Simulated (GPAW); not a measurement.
## Mo(111): dipole along the normal against field, fitted and tested on a withheld row

System: Mo(111), 2 Mo in the cell. Cell as run: a = 4.455, b = 4.455, c = 16.909 Å, angles 90.0, 90.0, 60.0°, 2 atoms. From the study “A 2-layer slab of Mo(111) in an electric field”.

Method: GPAW, PAW setups; slab in vacuum; induced dipole against applied field (GPAW 26.7.0). Settings shared by all rows: cutoff 400 eV. The runs had no spin polarisation, so a magnetic state, which thin layers of d-metal atoms can have, wasn't tested. The in-plane lattice was kept as typed, which isn't the functional's own and leaves some strain; spin-orbit coupling and temperature are left out.

Results; the value marked ? is withheld:

```csv
field (V/Å),dipole along the normal (e·Å)
-0.2,-0.0768
-0.1,-0.0384
-0.05,-0.0192
0,0.0000
0.05,0.0192
0.1,0.0383
0.2,?
0.3,0.1152
```

**Question.** What dipole along the normal should the row at field = 0.2 V/Å hold? Fit a suitable law to the other rows.

**Law.** In a weak field the induced dipole is proportional to the field, so the points should lie on a straight line whose intercept is the permanent dipole. In symbols, p = c0 + c1 F, with dipole along the normal in e·Å.

**Fit.** Least squares on 7 rows: the means are 0.0142857 for F and 0.00547143 for the value; the sums about the means are Sxx = 0.153571 and Sxy = 0.0589629. So c1 = Sxy/Sxx = 0.383944 and c0 = 0.00547143 − c1 × 0.0142857 = -1.3488e-5.

```csv
field (V/Å),computed,fit,computed − fit
-0.2,-0.0768,-0.07680,0.00000
-0.1,-0.0384,-0.03841,0.00001
-0.05,-0.0192,-0.01921,0.00001
0,0.0000,-0.00001,0.00001
0.05,0.0192,0.01918,0.00002
0.1,0.0383,0.03838,-0.00008
0.3,0.1152,0.11517,0.00003
```

The slope, 0.384 e Å²/V, is the response of the cell; times 14.40 eV Å it is a polarisability volume α of 5.53 Å³. Over the cell's area of 17.19 Å², 4πα/A = 4.04 Å, which in a slab model is d (1 − 1/ε).

**Prediction.** At field = 0.2 V/Å the law predicts 0.07678 e·Å. The computed value is 0.0767 e·Å, 0.00008 below the prediction (0.1 % of it). The row lies between fitted rows, so this is an interpolation. The miss is 2.2 times the rms residual of the fit, 0.00003.

Measured cost of this study's runs, whether or not they are used above (GPAW, whole script, PBE, Mo, 2 atoms, k-mesh 8×8, cutoff 400 eV): 8 runs, 55 s to 2.4 min each, on 1 thread of AMD EPYC 7R43 (Zen 3), shared host.

[Logs are printed without paths, hosts, clocks, repeated set-up lines and the standing remarks that a program may print on its own settings, such as how far it seeks lower states.]

[Hosts, paths, dates, database ids (printed as entryN), source tags and the programs' standing remarks are cut or masked in the printed files.]
